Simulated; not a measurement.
# Meshes and cutoff for the phonons of CsAgMoO4 (built on the sites of a database entry of CsLiMoO4), part 3 of 3

Aim: how dense must the meshes and how high the cutoff be for the phonons of CsAgMoO4 (built on the sites of a database entry of CsLiMoO4)?

DFT PBEsol, scalar-relativistic, plane waves, PAW.

So far, highest frequency on the path or at a solved wavevector (cm⁻¹): 921 in steps 3, 5 and 6. The relaxed cell has a = 9.132 Å (conventional setting).

The structure was built from a prototype and need not be the compound's stable phase.

## 9. Another cutoff, cutoff 290 eV

The cutoff is set to 290 eV on a small fixed q mesh.

input.yaml

```yaml
crystal:
  lattice:
    - [0.0, 4.5658374057, 4.5658374057]
    - [4.5658374057, 0.0, 4.5658374057]
    - [4.5658374057, 4.5658374057, 0.0]
  atoms:
    - { symbol: Cs, position: [0.75, 0.75, 0.75] }
    - { symbol: Ag, position: [0.5, 0.5, 0.5] }
    - { symbol: Mo, position: [0.25, 0.25, 0.25] }
    - { symbol: O, position: [0.9148221723, 0.3617259426, 0.3617259426] }
    - { symbol: O, position: [0.3617259426, 0.3617259426, 0.9148221723] }
    - { symbol: O, position: [0.3617259426, 0.9148221723, 0.3617259426] }
    - { symbol: O, position: [0.3617259426, 0.3617259426, 0.3617259426] }
kpoints:
  mp_grid: { grid: [4, 4, 4] }
hamiltonian:
  xc: pbesol
scf:
  occupations: { method: fixed }
output:
  eigenvalues: true
phonons:
  method: dfpt
  qmesh: [2, 2, 2]
  temperatures: { t_max: 1000, t_step: 50 }
  qpath:
    path:
      - [[0.0, 0.0, 0.0], [-0.5, -0.5, 0.0], [-0.375, -0.375, 0.25]]
      - [[-0.375, 0.0, 0.375], [0.0, 0.0, 0.0], [0.0, 0.0, 0.5], [-0.5, -0.25, 0.25], [-0.5, -0.5, 0.0]]
    npoints: 10
basis:
  ecutwfc: 290
```

The run is started by

```bash
> dft run input.yaml --threads 8 --pin off --max-ram 14336MiB --backend cpu --events-out ev --progress --plain --runs-dir out
```

Numbers of over 12 decimals in the logs are rounded to 6 here.

What it wrote:

```text
[...]
Crystal: 7 atoms, lattice volume = 190.367 Å³
Basis set: ecut = 290 eV, 2109 PW (Γ), exchange–correlation on 72×72×72 points (8 copies of the dense FFT grid, shifted against one another)
Bands: 40, of which v1, the nominal top of the filled ones, is band 33 counted from 1 (32 counted from 0)
Symmetry: 24 space group operations
k-points: 8 of 64 (time reversal used)
[...]
SCF iter   1: F=—  HF=-20247.182905 eV  |F-HF|=—  |Δ(HF+E_count)|=         —  Δρ=2.28e-2  dr2=5.67e-1  ethr=1.77e-3  ⟨swp⟩=4.9  Hψ=1150  notcnv=0  defer=37
[...]
SCF iter  13: F=-20247.075937 eV  HF=-20247.075937 eV  |F-HF|=3.64e-12  |Δ(HF+E_count)|=  7.28e-12  Δρ=2.38e-8  dr2=1.71e-12  ethr=1.00e-12  ⟨swp⟩=5.0  Hψ=1271  notcnv=0
SCF 1 converged in 13 iterations: F = -20247.075937 eV  dr2 = 1.71e-12
[...]
k-points: 18 of 64 (irreducible under 4 space group operations, time reversal used)
[...]
SCF iter   3: F=-20247.075937 eV  HF=-20247.075937 eV  |F-HF|=0.00e0  |Δ(HF+E_count)|=  7.28e-12  Δρ=9.95e-8  dr2=8.05e-12  ethr=1.00e-12  ⟨swp⟩=1.0  Hψ=1464  notcnv=0
SCF 2 converged in 3 iterations: F = -20247.075937 eV  dr2 = 8.05e-12
[...]
SCF converged after 13 iterations
Free energy (F): -20247.075937 eV
[...]
Internal energy: -20247.075937 eV  (E = F + TS)
E sigma→0 (E₀):  -20247.075937 eV
Fermi energy:    2.902770 eV
[...]
--- Band table (eV; the first three rows and the last of 8) ---
  k-point 0: bands = [... 29 lower, 1.6191, 2.0982, 2.0982, 2.0982, 5.7712, 6.7267, 6.7267, 8.5878, ... 3 higher]
  k-point 1: bands = [... 29 lower, 1.7898, 2.4623, 2.4623, 2.5038, 6.1945, 6.6957, 6.6957, 7.9419, ... 3 higher]
  k-point 2: bands = [... 29 lower, 1.8086, 2.7442, 2.7442, 2.8937, 6.6736, 6.6736, 6.7043, 7.6246, ... 3 higher]
  k-point 7: bands = [... 29 lower, 2.4514, 2.6624, 2.8655, 2.9028, 6.4576, 6.7019, 6.9410, 7.7982, ... 3 higher]
[...]
ASR residual: 2.289e-4 → 0.000e0 eV/Å²; symmetrization residual: 3.482e-6 eV/Å²
  ASR residual per site (eV/Å²): 1.31e-5 2.29e-4 1.88e-4 4.29e-5 4.29e-5 4.29e-5 4.29e-5
[...]
ε∞ (high-frequency dielectric tensor):
        2.929071     0.000000     0.000000
        0.000000     2.929071     0.000000
        0.000000     0.000000     2.929071
[...]
Born effective charges Z* (e; rows j = field, columns β = displacement):
    site 0:
         1.31165    0.00000   -0.00000
        -0.00000    1.31165    0.00000
        -0.00000   -0.00000    1.31165
    site 1:
         1.16970    0.00000   -0.00000
        -0.00000    1.16970    0.00000
        -0.00000   -0.00000    1.16970
    site 2:
         3.57508    0.00000   -0.00000
        -0.00000    3.57508   -0.00000
        -0.00000   -0.00000    3.57508
    site 3:
        -1.51411    0.96928    0.96928
         0.96928   -1.51411   -0.96928
         0.96928   -0.96928   -1.51411
    site 4:
        -1.51411   -0.96928    0.96928
        -0.96928   -1.51411    0.96928
         0.96928    0.96928   -1.51411
    site 5:
        -1.51411    0.96928   -0.96928
         0.96928   -1.51411    0.96928
        -0.96928    0.96928   -1.51411
    site 6:
        -1.51411   -0.96928   -0.96928
        -0.96928   -1.51411   -0.96928
        -0.96928   -0.96928   -1.51411
  Z* charge neutrality: 7.606e-5 e pre-enforcement
[...]
optical modes at Γ without the LO–TO term, one row a degenerate level:
      ω (cm⁻¹)  modes    IR ((D/Å)²/amu)
        -94.30      3             0.0000
        -20.67      3             1.6876
        112.97      3             2.7951
        270.22      2             0.0000
        313.50      3             0.3181
        861.09      3            78.3775
        931.17      1             0.0000
  optical modes at Γ + LO–TO along q̂ = [1.0000, 0.0000, 0.0000]:
      ω (cm⁻¹)  modes    IR ((D/Å)²/amu)
        -94.30      3             0.0000
        -20.67      2             1.1251
         32.60      1             0.2627
        112.97      2             1.8634
        127.58      1             0.8819
        270.22      2             0.0000
        313.50      2             0.2120
        314.09      1             0.0888
        861.09      2            52.2517
[...]
optical modes at Γ + LO–TO along q̂ = [0.0000, 1.0000, 0.0000]:
      ω (cm⁻¹)  modes    IR ((D/Å)²/amu)
[...]
931.17      1             0.0000
  optical modes at Γ + LO–TO along q̂ = [0.0000, 0.0000, 1.0000]:
      ω (cm⁻¹)  modes    IR ((D/Å)²/amu)
        -94.30      3             0.0000
        -20.67      2             1.1251
         32.60      1             0.2627
        112.97      2             1.8634
        127.58      1             0.8819
        270.22      2             0.0000
        313.50      2             0.2120
        314.09      1             0.0888
        861.09      2            52.2517
        917.69      1            26.4926
        931.17      1             0.0000
--- Phonons (arbitrary-q DFPT): 3 irreducible q on the 2×2×2 mesh ---
[...]
interpolated dispersion: 63 rows × 21 modes
[...]
```

It took 22 s on 8 threads of Intel Xeon 6975P-C (Granite Rapids), shared host; peak memory 1.1 GiB; 2.4 min of CPU time.

The run finished; it serves as a test, and its numbers are not taken as the result.

## 10. Another cutoff, cutoff 360 eV

The cutoff is set to 360 eV on a small fixed q mesh.

Changes to input.yaml since step 9:

```diff
@@ -31,2 +31,2 @@
 basis:
-  ecutwfc: 290
+  ecutwfc: 360
```

What it wrote:

```text
[...]
Crystal: 7 atoms, lattice volume = 190.367 Å³
Basis set: ecut = 360 eV, 2891 PW (Γ), exchange–correlation on 80×80×80 points (8 copies of the dense FFT grid, shifted against one another)
Bands: 40, of which v1, the nominal top of the filled ones, is band 33 counted from 1 (32 counted from 0)
Symmetry: 24 space group operations
k-points: 8 of 64 (time reversal used)
[...]
ω (cm⁻¹)  modes    IR ((D/Å)²/amu)
[...]
optical modes at Γ + LO–TO along q̂ = [0.0000, 0.0000, 1.0000]:
      ω (cm⁻¹)  modes    IR ((D/Å)²/amu)
[...]
313.41      1             0.0880
        849.10      2            51.8954
        905.93      1            26.3119
        921.00      1             0.0000
--- Phonons (arbitrary-q DFPT): 3 irreducible q on the 2×2×2 mesh ---
[...]
interpolated dispersion: 63 rows × 21 modes
[...]
[key lines of the parts left out:]
SCF converged after 11 iterations
Free energy (F): -20249.520088 eV
Fermi energy:    2.918555 eV
```

Wall time 29 s (8 threads); peak memory 1.3 GiB; 3.4 min of CPU time.

Frequencies (cm⁻¹) solved at each irreducible wavevector; negative means imaginary. Frequencies by wavevector, by row:

```csv
q in reciprocal lattice units,star,mode 1,mode 2,mode 3,mode 4,mode 19,mode 20,mode 21
0 0 0,1,-102.2,-102.2,-102.2,-28.3,849.1,849.1,921
0 0 -0.5,4,-102.7,-88.4,-88.4,-28.6,849.6,909.5,918.6
0 -0.5 -0.5,3,-93.8,-93.8,-85.2,-43.3,850.4,911.6,916
```

The highest optical mode at the zone centre (no LO-TO term) is 921.0 cm⁻¹, -0.4 cm⁻¹ against the base run.

## 11. Another cutoff, cutoff 550 eV

The cutoff is set to 550 eV on a small fixed q mesh.

Changes to input.yaml since step 10:

```diff
@@ -31,2 +31,2 @@
 basis:
-  ecutwfc: 360
+  ecutwfc: 550
```

What it wrote:

```text
[...]
Crystal: 7 atoms, lattice volume = 190.367 Å³
Basis set: ecut = 550 eV, 5601 PW (Γ), exchange–correlation on 100×100×100 points (8 copies of the dense FFT grid, shifted against one another)
Bands: 40, of which v1, the nominal top of the filled ones, is band 33 counted from 1 (32 counted from 0)
Symmetry: 24 space group operations
k-points: 8 of 64 (time reversal used)
[...]
ω (cm⁻¹)  modes    IR ((D/Å)²/amu)
[...]
optical modes at Γ + LO–TO along q̂ = [0.0000, 0.0000, 1.0000]:
      ω (cm⁻¹)  modes    IR ((D/Å)²/amu)
[...]
313.14      1             0.0882
        849.46      2            51.8846
        906.24      1            26.3062
        921.47      1             0.0000
--- Phonons (arbitrary-q DFPT): 3 irreducible q on the 2×2×2 mesh ---
[...]
interpolated dispersion: 63 rows × 21 modes
[...]
[key lines of the parts left out:]
SCF converged after 11 iterations
Free energy (F): -20249.798382 eV
Fermi energy:    2.921123 eV
```

Wall time 55 s (8 threads); peak memory 2 GiB; 6.5 min of CPU time.

The highest optical mode at the zone centre (no LO-TO term) is 921.5 cm⁻¹, +0.0 cm⁻¹ against the base run.

## 12. Results

```
highest optical mode at the zone centre (no LO-TO term), k-mesh 2×2×2  : 924 cm⁻¹
highest optical mode at the zone centre (no LO-TO term), k-mesh 4×4×4  : 921 cm⁻¹
highest optical mode at the zone centre (no LO-TO term), k-mesh 6×6×6  : 921 cm⁻¹
highest optical mode at the zone centre (no LO-TO term), cutoff 170 eV : 827 cm⁻¹
highest optical mode at the zone centre (no LO-TO term), cutoff 230 eV : 950 cm⁻¹
highest optical mode at the zone centre (no LO-TO term), cutoff 290 eV : 931 cm⁻¹
highest optical mode at the zone centre (no LO-TO term), cutoff 360 eV : 921 cm⁻¹
highest optical mode at the zone centre (no LO-TO term), cutoff 550 eV : 921 cm⁻¹
```

The base run has imaginary modes (down to 102i cm⁻¹), and the series also tests whether they stay. Over the whole k mesh series, coarse runs included, the lowest mode on the q mesh (acoustic modes at Γ apart) runs from -103.3 to -102.4 cm⁻¹; from 4×4×4 on all solved modes stay within 0.1 cm⁻¹ of the finest run (6×6×6), against a tolerance of 9.2. Over the whole cutoff series, coarse runs included, the lowest mode on the q mesh (acoustic modes at Γ apart) runs from -222.0 to -95.7 cm⁻¹; from 360 eV on all solved modes stay within 2.0 cm⁻¹ of the finest run (550 eV), against a tolerance of 9.2. All runs share the cell relaxed at the base settings, which is not exactly at rest under another k mesh or cutoff. The program warns that the interpolation holds no quadrupole term, so branches close to Γ can be off in this crystal. Spin-orbit coupling is left out, which can matter for the heavy elements here. The starting cell was built on a prototype and not taken from a measurement, so the phase need not exist. These are harmonic frequencies at zero temperature: anharmonic shifts, linewidths and thermal expansion are left out.

[Logs are printed without paths, hosts, clocks, repeated set-up lines and the standing remarks that a program may print on its own settings, such as how far it seeks lower states.]

[Hosts, paths, dates, database ids (printed as entryN), source tags and the programs' standing remarks are cut or masked in the printed files.]
